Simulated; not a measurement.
# Structural relaxation of fluorite-type CdF2, an end member of the CaF2–CdF2 series (96 atoms), part 2 of 2

Wanted: the relaxed structure of fluorite-type CdF2, an end member of the CaF2–CdF2 series (96 atoms) and its electronic structure.

Kohn-Sham DFT, LDA, PAW (set soft_2), plane waves.

The cell: 32 Cd and 64 F. Only the Γ point is sampled, in a cell whose shortest periodic width is 11 Å.

So far. Step 3 (Relaxation): The relaxation changed the energy by -76.5 meV/atom, and atoms moved by 0.15 Å r.m.s., 0.29 Å at most.

## (5) Single point at the relaxed geometry

The electronic structure is read at the final geometry, in a run of its own.

The input, input.yaml:

```yaml
crystal:
  lattice:
    - [10.78, 0.0, 0.0]
    - [0.0, 10.78, 0.0]
    - [0.0, 0.0, 10.78]
  atoms:
    - { symbol: Cd, position: [7.0e-05, 0.99835, 0.99926] }
    - { symbol: F, position: [0.12448, 0.12483, 0.12499] }
    - { symbol: F, position: [0.37532, 0.37495, 0.37506] }
    - { symbol: Cd, position: [0.99911, 0.24916, 0.24935] }
    [... 86 atom lines left out ...]
    - { symbol: Cd, position: [0.74979, 0.49851, 0.75013] }
    - { symbol: F, position: [0.87399, 0.62342, 0.87497] }
    - { symbol: F, position: [0.62404, 0.87371, 0.62468] }
    - { symbol: Cd, position: [0.74978, 0.74886, 0.49989] }
    - { symbol: F, position: [0.8742, 0.87364, 0.62494] }
    - { symbol: F, position: [0.62411, 0.62355, 0.87548] }
kpoints:
  mp_grid: { grid: [1, 1, 1] }
hamiltonian:
  xc: lda
scf:
  occupations: { method: fixed }
output:
  forces: true
  stress: true
  populations: intrinsic
  dos:
    method: { smearing: { sigma: 0.15 } }
    de: 0.1
    projected: { site_lists: { Cd: [Cd], F: [F] } }
  eigenvalues: true
  write_density: true
  write_potential: true
  volumetric_format: npy
  elf: true
```

The run is started by

```sh
dft run input.yaml --threads 4 --pin off --max-ram 8192MiB --backend cpu --events-out ev --progress --plain --runs-dir out
```

Numbers of over 12 decimals in the logs are rounded to 6 here.

Log:

```text
[...]
Crystal: 96 atoms, lattice volume = 1252.727 Å³
Basis set: ecut = 420 eV, 24405 PW (Γ)
Bands: 653, of which v1, the nominal top of the filled ones, is band 544 counted from 1 (543 counted from 0)
Symmetry: 1 space group operations
[...]
k-points: 1
[...]
SCF iter   1: F=—  HF=-310602.888177 eV  |F-HF|=—  |Δ(HF+E_count)|=         —  Δρ=2.28e-2  dr2=4.62e0  ethr=1.77e-3  ⟨swp⟩=4.0  Hψ=1942  notcnv=0  defer=99
[...]
SCF iter   8: F=-310601.476568 eV  HF=-310601.476568 eV  |F-HF|=3.95e-8  |Δ(HF+E_count)|=   2.71e-6  Δρ=3.60e-6  dr2=9.26e-8  ethr=9.19e-12  ⟨swp⟩=12.0  Hψ=4759  notcnv=0
SCF 1 converged in 8 iterations: F = -310601.476568 eV  dr2 = 9.26e-8
[...]
SCF converged after 8 iterations
Free energy (F): -310601.476568 eV
[...]
Internal energy: -310601.476568 eV  (E = F + TS)
E sigma→0 (E₀):  -310601.476568 eV
Fermi energy:    5.996771 eV
[...]
--- Forces (eV/Å), atoms counted from 1 ---
  atom   1  Cd    -0.00862244     0.00825364     0.00348853
  atom   2  F      0.00238448    -0.01013207     0.00074629
  atom   3  F     -0.00686391    -0.00730556    -0.00447365
  atom   4  Cd     0.00465127    -0.00102629    -0.00007194
  atom   5  F     -0.00723799    -0.01301395     0.00241078
  atom   6  F      0.00396770     0.00676869     0.00033555
  atom   7  Cd     0.00114009     0.00438085    -0.00547136
  atom   8  F      0.00099444    -0.00265723    -0.00405762
  atom   9  F      0.00270686    -0.00660470    -0.00053944
  atom  10  Cd     0.00508188    -0.00039737     0.00784156
  atom  11  F     -0.00454382     0.01587425    -0.00242559
  atom  12  F      0.01273037    -0.00585354     0.00122698
  atom  13  Cd    -0.00178058    -0.00092812    -0.00103572
  atom  14  F     -0.00170924    -0.00767711    -0.00463892
[...]
atom  95  F      0.00117949    -0.00532644    -0.00863071
  atom  96  F     -0.00593186     0.00102331    -0.00961156
  max |Σ_I F_I| component: 1.54e-5 eV/Å
--- Stress (GPa, compression-positive) ---
       -5.736552      -0.000387      -0.000037
       -0.000387      -5.739112       0.000833
       -0.000037       0.000833      -5.739863
  P = ⅓ Tr σ = -5.7385 GPa (-57.385 kbar)
--- Band table (eV) ---
[...]
--- intrinsic populations: 96 sites ---
  site symbol       q [e]
     0     Cd     18.4794
     1      F      7.7601
     2      F      7.7605
[...]
95      F      7.7605
  spilling = 0.000000 (of n_electrons = 1088.000000)
```

It took 30 s on 4 threads of Arm Neoverse V2, shared host; peak memory 2.1 GiB; 2 min of CPU time.

The run gave:

```
free energy                                      : -310601.4766 eV
free energy per atom                             : -3235.4320 eV/atom
SCF cycles                                       : 8
pressure                                         : -5.739 GPa
r.m.s. force component                           : 0.00592 eV/Å
longest force                                    : 0.01928 eV/Å
Fermi energy                                     : 5.997 eV
gap (highest filled to lowest empty level) : 2.796 eV
```

Intrinsic-atomic-orbital charges by element:

```tsv
element	coordination	atoms	mean charge (e)	spread	least	most
Cd	all	32	1.52	0	1.52	1.52
F	all	64	-0.760	2.0e-4	-0.761	-0.760
```

Density of states as counts of states in windows of 1 eV (from the Fermi level), total and the larger projections:

```tsv
from (eV)	to (eV)	total	F p	Cd d
-10	-6	0.0	0.0	0.0
-6	-5	99.0	25.0	73.3
-5	-4	215.5	20.0	193.4
-4	-3	52.1	33.0	11.9
-3	-2	51.2	40.3	6.3
-2	-1	134.4	116.3	14.5
-1	0	140.0	121.5	18.0
0	1	11.7	10.4	1.2
1	2	0.0	0.0	0.0
2	3	1.9	0.0	0.0
3	4	0.1	0.0	0.0
4	5	2.6	0.4	0.0
```

With fixed occupations the program's Fermi level is the highest filled level; weight inside the gap is the broadening of levels at its edges.

Between -26 and -10 eV lie 128 more states.

The stored curve holds about 832 of the 1088 electrons; the rest, give or take the few that broadening carries across the Fermi level, lie in deeper levels below its range.

The levels nearest the highest filled one (over half full), pooled over k-points and spins:

```tsv
level less the highest filled one (eV)	occupation
-0.0011	2
-0.001	2
-8.0e-4	2
-4.0e-4	2
-4.0e-4	2
0	2
2.80	0
5.04	0
5.04	0
5.04	0
5.04	0
5.04	0
```

ELF in the ac plane at fractional y = 0.122, with atoms of F within 0.2 Å of it. It is the smooth field of the valence electrons, not physical close to the nuclei.

Values, 13 rows by 16 columns, each cell a mean:
```
0.09 0.41 0.49 0.16 0.09 0.41 0.48 0.16 0.09 0.40 0.48 0.16 0.09 0.41 0.48 0.16
0.23 0.74 0.71 0.43 0.23 0.75 0.71 0.44 0.23 0.74 0.71 0.43 0.23 0.75 0.71 0.43
0.09 0.42 0.49 0.16 0.09 0.43 0.50 0.17 0.10 0.43 0.50 0.17 0.09 0.43 0.50 0.17
0.07 0.25 0.30 0.10 0.07 0.24 0.29 0.10 0.07 0.24 0.29 0.10 0.07 0.24 0.30 0.10
0.21 0.73 0.72 0.41 0.21 0.74 0.72 0.41 0.21 0.73 0.72 0.41 0.21 0.74 0.71 0.41
0.13 0.58 0.65 0.25 0.13 0.60 0.66 0.26 0.13 0.59 0.66 0.26 0.13 0.60 0.65 0.26
0.07 0.12 0.15 0.06 0.06 0.12 0.15 0.07 0.07 0.12 0.15 0.06 0.06 0.12 0.15 0.07
0.19 0.70 0.72 0.33 0.18 0.70 0.72 0.32 0.18 0.69 0.72 0.32 0.18 0.70 0.72 0.32
0.19 0.70 0.72 0.32 0.18 0.70 0.71 0.33 0.19 0.70 0.72 0.33 0.19 0.70 0.72 0.33
0.06 0.14 0.17 0.07 0.07 0.14 0.17 0.07 0.06 0.14 0.17 0.07 0.07 0.14 0.17 0.07
0.13 0.58 0.64 0.24 0.13 0.58 0.64 0.24 0.13 0.58 0.64 0.24 0.13 0.58 0.64 0.24
0.22 0.74 0.72 0.41 0.22 0.74 0.72 0.41 0.22 0.74 0.72 0.41 0.22 0.74 0.72 0.41
0.07 0.25 0.30 0.10 0.07 0.26 0.31 0.10 0.07 0.26 0.31 0.10 0.07 0.26 0.31 0.10
```
Columns run along a (10.8 Å), rows up along c (10.8 Å). Atoms in or near the plane, at fractional coordinates: F at (0.12, 0.12), F at (0.37, 0.12), F at (0.37, 0.37), F at (0.12, 0.37), F at (0.13, 0.63), F at (0.38, 0.62), F at (0.38, 0.87), F at (0.12, 0.88), F at (0.62, 0.12), F at (0.87, 0.12), F at (0.87, 0.37), F at (0.62, 0.37), F at (0.63, 0.62), F at (0.88, 0.62) and more.

Electrostatic potential energy in the ac plane at fractional y = 0.122, with atoms of F within 0.2 Å of it. With pseudopotentials it is smooth inside the atoms' cores, unlike the true potential.

Values in eV, 13 rows by 16 columns, each cell a mean:
```
 11   8   5  11  11   8   6  11  11   8   6  11  11   8   6  11
 12 -18 -29  10  13 -18 -28   9  12 -18 -29  10  13 -18 -28   9
 11   8   5  11  11   8   5  11  11   8   5  11  11   8   5  11
 11  12  11  11  10  12  11  11  11  12  11  11  10  12  11  11
 12 -14 -25  10  13 -14 -24   9  12 -14 -25  10  13 -14 -24   9
 12   1  -5  11  12   1  -5  11  12   1  -5  11  12   1  -5  11
 10  12  13  11  11  12  13  11  10  12  13  11  11  12  13  11
 12  -8 -15  11  12  -7 -14  11  12  -7 -14  11  12  -7 -14  11
 12  -8 -15  11  12  -8 -15  11  12  -8 -16  11  12  -8 -15  11
 11  12  13  11  10  12  13  11  11  12  13  11  10  12  13  11
 12   1  -4  11  12   1  -4  11  12   1  -4  11  12   1  -4  11
 12 -15 -25  10  13 -15 -25  10  12 -15 -25  10  13 -15 -25  10
 11  11  11  11  11  12  11  11  11  11  11  11  11  12  11  11
```
Columns run along a (10.8 Å; values clipped at the 3rd and 97th percentile), rows up along c (10.8 Å). Atoms in or near the plane, at fractional coordinates: F at (0.12, 0.12), F at (0.37, 0.12), F at (0.37, 0.37), F at (0.12, 0.37), F at (0.13, 0.63), F at (0.38, 0.62), F at (0.38, 0.87), F at (0.12, 0.88), F at (0.62, 0.12), F at (0.87, 0.12), F at (0.87, 0.37), F at (0.62, 0.37), F at (0.63, 0.62), F at (0.88, 0.62) and more.

Mean intrinsic-atomic-orbital charges: Cd +1.52, F -0.76 e.

Local excerpt of 11 atoms (numbers count through the whole input) about F81, picked at random; x, y, z are measured from there.

```tsv
atom	x	y	z	distance (Å)	bonds	intrinsic-atomic-orbital charge (e)
F81	0.00	0.00	0.00	0.00	4	-0.76
Cd76	-1.34	-1.34	1.35	2.33	8	1.52
Cd49	-1.34	1.35	-1.35	2.33	8	1.52
Cd82	1.36	-1.34	-1.35	2.34	8	1.52
Cd55	1.35	1.36	1.34	2.34	8	1.52
F83	2.69	0.01	0.00	2.69	4	-0.76
F35	-2.69	0.00	0.00	2.69	4	-0.76
F74	0.03	-2.69	0.01	2.69	4	-0.76
F77	0.02	0.01	2.70	2.70	4	-0.76
F89	0.03	0.01	-2.70	2.70	4	-0.76
F50	0.00	2.70	-0.01	2.70	4	-0.76
```

The column of bonds counts only the pairs F-Cd within 2.67 Å; other neighbours, such as metal atoms beside each other in a compound, aren't counted, and periodic images can show an atom twice.

## (6) Outcome

| Item | Value |
| --- | --- |
| energy change in the relaxation | -76.49 meV/atom |
| r.m.s. displacement | 0.1511 Å |
| largest displacement | 0.2914 Å |
| free energy per atom | -3235.4320 eV/atom |
| density | 6.38 g/cm³ |
| pressure | -5.739 GPa |
| r.m.s. force component | 0.00592 eV/Å |
| gap (highest filled to lowest empty level) | 2.796 eV |
| wall time of the 3 DFT runs | 1.9 min |

In words: Relaxation lowers the energy by 76.5 meV/atom and moves atoms by 0.15 Å r.m.s.; the r.m.s. force component goes from 0.80 to 0.0059 eV/Å. By the final cutoffs 0 of 255 bonded pairs parted and 1 joined. The r.m.s. move is of the size of the random displacements put into the start (0.156 Å r.m.s. in three dimensions). First to last step the energy falls by 7.343 eV; the largest move, 0.29 Å, is that of F87. The F-Cd bonds go from 2.338 Å (spread 0.127) to 2.334 Å (spread 0.009), and their number from 255 to 256. With the cutoffs above, all Cd atoms have 8 and all F atoms have 4 bonded neighbours. Filled and empty levels are parted by 2.80 eV at Γ alone; the mesh holds the band edges only if they fold onto it, so the gap at this level can be narrower or closed, while local or semilocal functionals tend to narrow gaps against experiment.

What to keep in mind: The pressure of -5.7 GPa says that the cell would shrink at this level of theory.

[Logs are printed without paths, hosts, clocks, repeated set-up lines and the standing remarks that a program may print on its own settings, such as how far it seeks lower states.]

[Hosts, paths, dates, database ids (printed as entryN), source tags and the programs' standing remarks are cut or masked in the printed files.]
